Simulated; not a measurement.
# Stack of 1T-SnS2 under 1T-HfS2, upper layer turned by 180° in a perpendicular field, part 3 of 3

Aim: how the stack of 1T-SnS2 under 1T-HfS2, upper layer turned by 180° screens a field along its normal, and what the field does to its bands. A positive field points along +c.

Plane-wave DFT, PBE-D3(BJ), built-in PAW.

So far, gap along the path (eV): step 3 (atoms held, field 0, start network) 1.17; step 6 (field 0.1 V/Å) 1.12; step 7 (field -0.1 V/Å) 1.20; step 8 (field 0.2 V/Å) 1.04; step 9 (field -0.2 V/Å) 1.22.

## (10) Atoms held, field 0.3 V/Å

input.yaml

```yaml
crystal:
  lattice:
    - [3.639861681, 0.0, 0.0]
    - [-1.8199308405, 3.152212682, 0.0]
    - [0.0, 0.0, 26.8424089146]
  atoms:
    - { symbol: S, position: [0.6666666667, 0.3333333333, 0.3352903247] }
    - { symbol: Sn, position: [0.0, 0.0, 0.3908804205] }
    - { symbol: S, position: [0.3333333333, 0.6666666667, 0.446364566] }
    - { symbol: S, position: [0.6666666667, 0.3333333333, 0.5571544431] }
    - { symbol: Hf, position: [0.3333333333, 0.6666666667, 0.6108849073] }
    - { symbol: S, position: [0.0, 0.0, 0.6647096753] }
kpoints:
  mp_grid: { grid: [18, 18, 1] }
  band_path:
    path: [[0, 0, 0], [0.5, 0, 0], [0.33333333, 0.33333333, 0], [0, 0, 0]]
    npoints: 16
hamiltonian:
  xc: pbe
  dispersion: d3bj
scf:
  occupations: { method: fermi_dirac, width: 0.02585 }
  convergence: { dr2_threshold: 1.0e-10 }
efield:
  axis: 3
  dipole_correction: true
  ramp_position: 0.9508
  ramp_width: 0.0985
  amplitude: 0.3
output:
  write_potential: true
  write_density: true
  volumetric_format: npy
```

Launch:

```
dft run input.yaml --threads 4 --pin off --max-ram 8192MiB --backend cpu --events-out ev --progress --plain --runs-dir out
```

Numbers of over 12 decimals in the logs are rounded to 6 here.

Output:

```text
[...]
Crystal: 6 atoms, lattice volume = 307.980 Å³
Basis set: ecut = 420 eV, 5945 PW (Γ)
Bands: 39, of which v1, the nominal top of the filled ones, is band 32 counted from 1 (31 counted from 0)
Symmetry: 6 space group operations
[...]
k-points: 37 of 324 (time reversal used)
[...]
k-point 0: bands = [... 28 lower, -0.7337, -0.6370, -0.0504, -0.0504, 1.9392, 2.0271, 2.0271, 2.8156, ... 3 higher]
  k-point 1: bands = [... 28 lower, -0.6955, -0.5536, -0.2910, -0.1447, 2.0264, 2.1034, 2.1456, 2.8948, ... 3 higher]
  k-point 2: bands = [... 28 lower, -0.8617, -0.6606, -0.4153, -0.3652, 2.0209, 2.3201, 2.4364, 3.0960, ... 3 higher]
  k-point 36: bands = [... 28 lower, -1.9361, -1.8357, -1.2729, -1.2383, 1.9522, 2.7532, 3.5652, 3.6046, ... 3 higher]
[key lines of the parts left out:]
SCF converged after 16 iterations
Free energy (F): -25361.302789 eV
Fermi energy:    0.420800 eV
Dipole field:    D = 0.109269 V/Å  (p = 0.185977 e·Å, saw-weighted, corrected)
```

Run time: 47 s. Hardware: 4 threads of Intel Xeon at 2.50GHz (Skylake/Cascade Lake), shared host; peak memory 0.93 GiB.

The dipole is 0.186 e·Å, 0.182 e·Å from its value without field, and the gap 0.957 eV.

## (11) Single point, field -0.3 V/Å

input.yaml: that of step 10 with these lines changed.

```diff
@@ -28,3 +28,3 @@
   ramp_width: 0.0985
-  amplitude: 0.3
+  amplitude: -0.3
 output:
```

Output:

```text
[...]
Crystal: 6 atoms, lattice volume = 307.980 Å³
Basis set: ecut = 420 eV, 5945 PW (Γ)
Bands: 39, of which v1, the nominal top of the filled ones, is band 32 counted from 1 (31 counted from 0)
Symmetry: 6 space group operations
[...]
k-points: 37 of 324 (time reversal used)
[...]
k-point 0: bands = [... 28 lower, -0.4221, -0.4221, -0.3521, -0.3521, 1.7066, 1.7066, 2.2110, 2.5536, ... 3 higher]
  k-point 1: bands = [... 28 lower, -0.6055, -0.5179, -0.4796, -0.3522, 1.7331, 1.8250, 2.3377, 2.6399, ... 3 higher]
  k-point 2: bands = [... 28 lower, -0.9473, -0.6978, -0.5763, -0.3207, 1.7065, 2.1156, 2.5847, 2.8269, ... 3 higher]
  k-point 36: bands = [... 28 lower, -2.2355, -2.1906, -1.0123, -0.9611, 2.2698, 2.4345, 3.2573, 3.2814, ... 3 higher]
[key lines of the parts left out:]
SCF converged after 14 iterations
Free energy (F): -25361.300630 eV
Fermi energy:    0.288682 eV
Dipole field:    D = -0.105043 V/Å  (p = -0.178783 e·Å, saw-weighted, corrected)
```

It took 45 s on 4 threads; peak memory 0.92 GiB; 2.9 min of CPU time.

The dipole is -0.179 e·Å, -0.182 e·Å from its value without field, and the gap 1.189 eV.

## (12) Atoms held, field 0.4 V/Å

input.yaml: that of step 11 with these lines changed.

```diff
@@ -26,5 +26,5 @@
   dipole_correction: true
-  ramp_position: 0.9508
-  ramp_width: 0.0985
-  amplitude: -0.3
+  ramp_position: 0.9162
+  ramp_width: 0.1676
+  amplitude: 0.4
 output:
```

Output:

```text
[...]
Crystal: 6 atoms, lattice volume = 307.980 Å³
Basis set: ecut = 420 eV, 5945 PW (Γ)
Bands: 39, of which v1, the nominal top of the filled ones, is band 32 counted from 1 (31 counted from 0)
Symmetry: 6 space group operations
[...]
k-points: 37 of 324 (time reversal used)
[...]
k-point 0: bands = [... 28 lower, -0.7888, -0.6071, 0.0008, 0.0008, 1.8847, 2.0783, 2.0783, 2.8602, ... 3 higher]
  k-point 1: bands = [... 28 lower, -0.7506, -0.5236, -0.2402, -0.0936, 2.0051, 2.1212, 2.1968, 2.9417, ... 3 higher]
  k-point 2: bands = [... 28 lower, -0.8120, -0.7145, -0.3784, -0.3155, 2.0665, 2.2704, 2.4875, 3.1450, ... 3 higher]
  k-point 36: bands = [... 28 lower, -1.9064, -1.7715, -1.3183, -1.2662, 1.8971, 2.8039, 3.6136, 3.6565, ... 3 higher]
[key lines of the parts left out:]
SCF converged after 15 iterations
Free energy (F): -25361.324431 eV
Fermi energy:    0.425661 eV
Dipole field:    D = 0.145060 V/Å  (p = 0.246893 e·Å, saw-weighted, corrected)
```

Wall time 50 s (4 threads); peak memory 0.92 GiB; 3.1 min of CPU time.

The dipole is 0.247 e·Å, 0.243 e·Å from its value without field, and the gap 0.864 eV.

## (13) Atoms held, field -0.4 V/Å

input.yaml: that of step 12 with these lines changed.

```diff
@@ -28,3 +28,3 @@
   ramp_width: 0.1676
-  amplitude: 0.4
+  amplitude: -0.4
 output:
```

Output:

```text
[...]
Crystal: 6 atoms, lattice volume = 307.980 Å³
Basis set: ecut = 420 eV, 5945 PW (Γ)
Bands: 39, of which v1, the nominal top of the filled ones, is band 32 counted from 1 (31 counted from 0)
Symmetry: 6 space group operations
[...]
k-points: 37 of 324 (time reversal used)
[...]
k-point 0: bands = [... 28 lower, -0.4396, -0.4396, -0.3362, -0.3362, 1.6516, 1.6516, 2.2282, 2.5306, ... 3 higher]
  k-point 1: bands = [... 28 lower, -0.6445, -0.5291, -0.4733, -0.3048, 1.6783, 1.7700, 2.3454, 2.6261, ... 3 higher]
  k-point 2: bands = [... 28 lower, -0.8998, -0.7512, -0.5866, -0.2698, 1.6516, 2.0605, 2.5894, 2.8151, ... 3 higher]
  k-point 36: bands = [... 28 lower, -2.2907, -2.2396, -0.9720, -0.9082, 2.3182, 2.3797, 3.2039, 3.2266, ... 3 higher]
[key lines of the parts left out:]
SCF converged after 15 iterations
Free energy (F): -25361.321553 eV
Fermi energy:    0.289907 eV
Dipole field:    D = -0.140834 V/Å  (p = -0.239700 e·Å, saw-weighted, corrected)
```

It took 50 s on 4 threads; peak memory 0.92 GiB.

The dipole is -0.240 e·Å, -0.243 e·Å from its value without field, and the gap 1.092 eV.

## (14) Response, atoms held

This step: plane-wave DFT, PBE-D3(BJ), built-in PAW; response to a field along the normal, atoms held.

The dipoles give the slope, and the difference of two potentials shows where the field is screened.

This step gave:

```
equivalent conductor thickness p/(ε₀AE) : 9.582 Å
distance between the outer atoms        : 8.842 Å
```

The dipole of the cell by applied field:

| applied field (V/Å) | dipole of the cell (e·Å) |
| --- | --- |
| -0.400 | -0.240 |
| -0.300 | -0.179 |
| -0.200 | -0.118 |
| -0.100 | -0.0572 |
| -0.050 | -0.0268 |
| 0.000 | 0.00360 |
| 0.050 | 0.0340 |
| 0.100 | 0.0644 |
| 0.200 | 0.125 |
| 0.300 | 0.186 |
| 0.400 | 0.247 |

Local field over the applied field, running mean. From the potentials at -0.05 and 0.05 V/Å; running mean over 2.8 Å. Local field over applied field against z:

| z (Å) | local field over applied field |
| --- | --- |
| 4.5 | 0.999 |
| 5.0 | 0.997 |
| 5.5 | 0.990 |
| 6.0 | 0.970 |
| 6.5 | 0.919 |
| 7.0 | 0.819 |
| 7.5 | 0.674 |
| 8.0 | 0.510 |
| 8.5 | 0.347 |
| 9.0 | 0.214 |
| 9.5 | 0.124 |
| 10.0 | 0.0763 |
| 10.5 | 0.0599 |
| 11.0 | 0.0736 |
| 11.5 | 0.114 |
| 12.0 | 0.177 |
| 12.5 | 0.248 |
| 13.0 | 0.301 |
| 13.5 | 0.315 |
| 14.0 | 0.297 |
| 14.5 | 0.242 |
| 15.0 | 0.168 |
| 15.5 | 0.103 |
| 16.0 | 0.0698 |
| 16.5 | 0.0657 |
| 17.0 | 0.0853 |
| 17.5 | 0.148 |
| 18.0 | 0.258 |
| 18.5 | 0.404 |
| 19.0 | 0.567 |
| 19.5 | 0.726 |
| 20.0 | 0.861 |
| 20.5 | 0.944 |
| 21.0 | 0.980 |
| 21.5 | 0.994 |
| 22.0 | 0.998 |
| 22.5 | 0.999 |

Electrons, planar mean, per unit field. Induced electron density against z:

| z (Å) | induced electron density (e/Å³ per V/Å) |
| --- | --- |
| 4.5 | 2.7e-6 |
| 5.0 | 9.7e-6 |
| 5.5 | 3.3e-5 |
| 6.0 | 1.1e-4 |
| 6.5 | 3.3e-4 |
| 7.0 | 9.0e-4 |
| 7.5 | 0.00215 |
| 8.0 | 0.00353 |
| 8.5 | 0.00245 |
| 9.0 | 0.00106 |
| 9.5 | 2.1e-4 |
| 10.0 | -9.7e-4 |
| 10.5 | -1.7e-5 |
| 11.0 | 9.6e-4 |
| 11.5 | -1.5e-4 |
| 12.0 | -1.0e-3 |
| 12.5 | -0.00205 |
| 13.0 | -0.00211 |
| 13.5 | 1.4e-4 |
| 14.0 | 0.00235 |
| 14.5 | 0.00198 |
| 15.0 | 5.5e-4 |
| 15.5 | 7.3e-5 |
| 16.0 | -5.3e-4 |
| 16.5 | 9.9e-5 |
| 17.0 | 5.1e-4 |
| 17.5 | -5.0e-4 |
| 18.0 | -9.5e-4 |
| 18.5 | -0.00339 |
| 19.0 | -0.00327 |
| 19.5 | -0.00162 |
| 20.0 | -6.1e-4 |
| 20.5 | -2.1e-4 |
| 21.0 | -6.7e-5 |
| 21.5 | -2.0e-5 |
| 22.0 | -6.0e-6 |
| 22.5 | -1.7e-6 |

The smaller of the gaps on the path and on the k-mesh, counted as 0 under 0.03 eV. Table of gap by applied field:

| applied field (V/Å) | gap (eV) |
| --- | --- |
| -0.400 | 1.09 |
| -0.300 | 1.19 |
| -0.200 | 1.22 |
| -0.100 | 1.20 |
| -0.050 | 1.19 |
| 0.000 | 1.17 |
| 0.050 | 1.15 |
| 0.100 | 1.12 |
| 0.200 | 1.04 |
| 0.300 | 0.957 |
| 0.400 | 0.864 |

By hand: between -0.05 and 0.05 V/Å the dipole changes by 0.06076 e·Å, a slope of 0.6076 e·Å²/V. A perfect conductor of thickness t has p = ε₀AEt, so t = 180.95 × 0.6076 / 11.474 = 9.58 Å (e/ε₀ = 180.95 V·Å, A in Å²).

The induced dipole is that of a conductor 9.58 Å thick.

## (15) Outcome

| Item | Value |
| --- | --- |
| gap without field | 1.17 eV |
| ionisation energy, upper face | 6.40 eV |
| electron affinity, upper face | 5.23 eV |
| step between the vacuum levels | -0.0567 eV |
| equivalent conductor thickness, atoms held | 9.58 Å |

In words: The induced dipole equals that of a perfect conductor 9.58 Å thick, while the outer atoms lie 8.84 Å apart; an out-of-plane ε follows only once a thickness t is chosen, by 1 − 1/ε = 9.58 Å / t. The two faces differ: the vacuum level above lies 0.06 eV lower than the one below. The gap goes from 1.17 eV to 1.09 eV at -0.4 V/Å. With the field reversed the gap is 0.86 eV at 0.4 V/Å. Semilocal functionals give gaps that are too small, and excitons are not included. Spin-orbit coupling is left out, which matters for the bands of elements this heavy.

[Logs are printed without paths, hosts, clocks, repeated set-up lines and the standing remarks that a program may print on its own settings, such as how far it seeks lower states.]

[Hosts, paths, dates, database ids (printed as entryN), source tags and the programs' standing remarks are cut or masked in the printed files.]

[Maps of the electrostatic potential energy from the program leave out the sawtooth potential of an applied field or a dipole correction, so their vacuum need not be flat; planar profiles and work functions include it.]
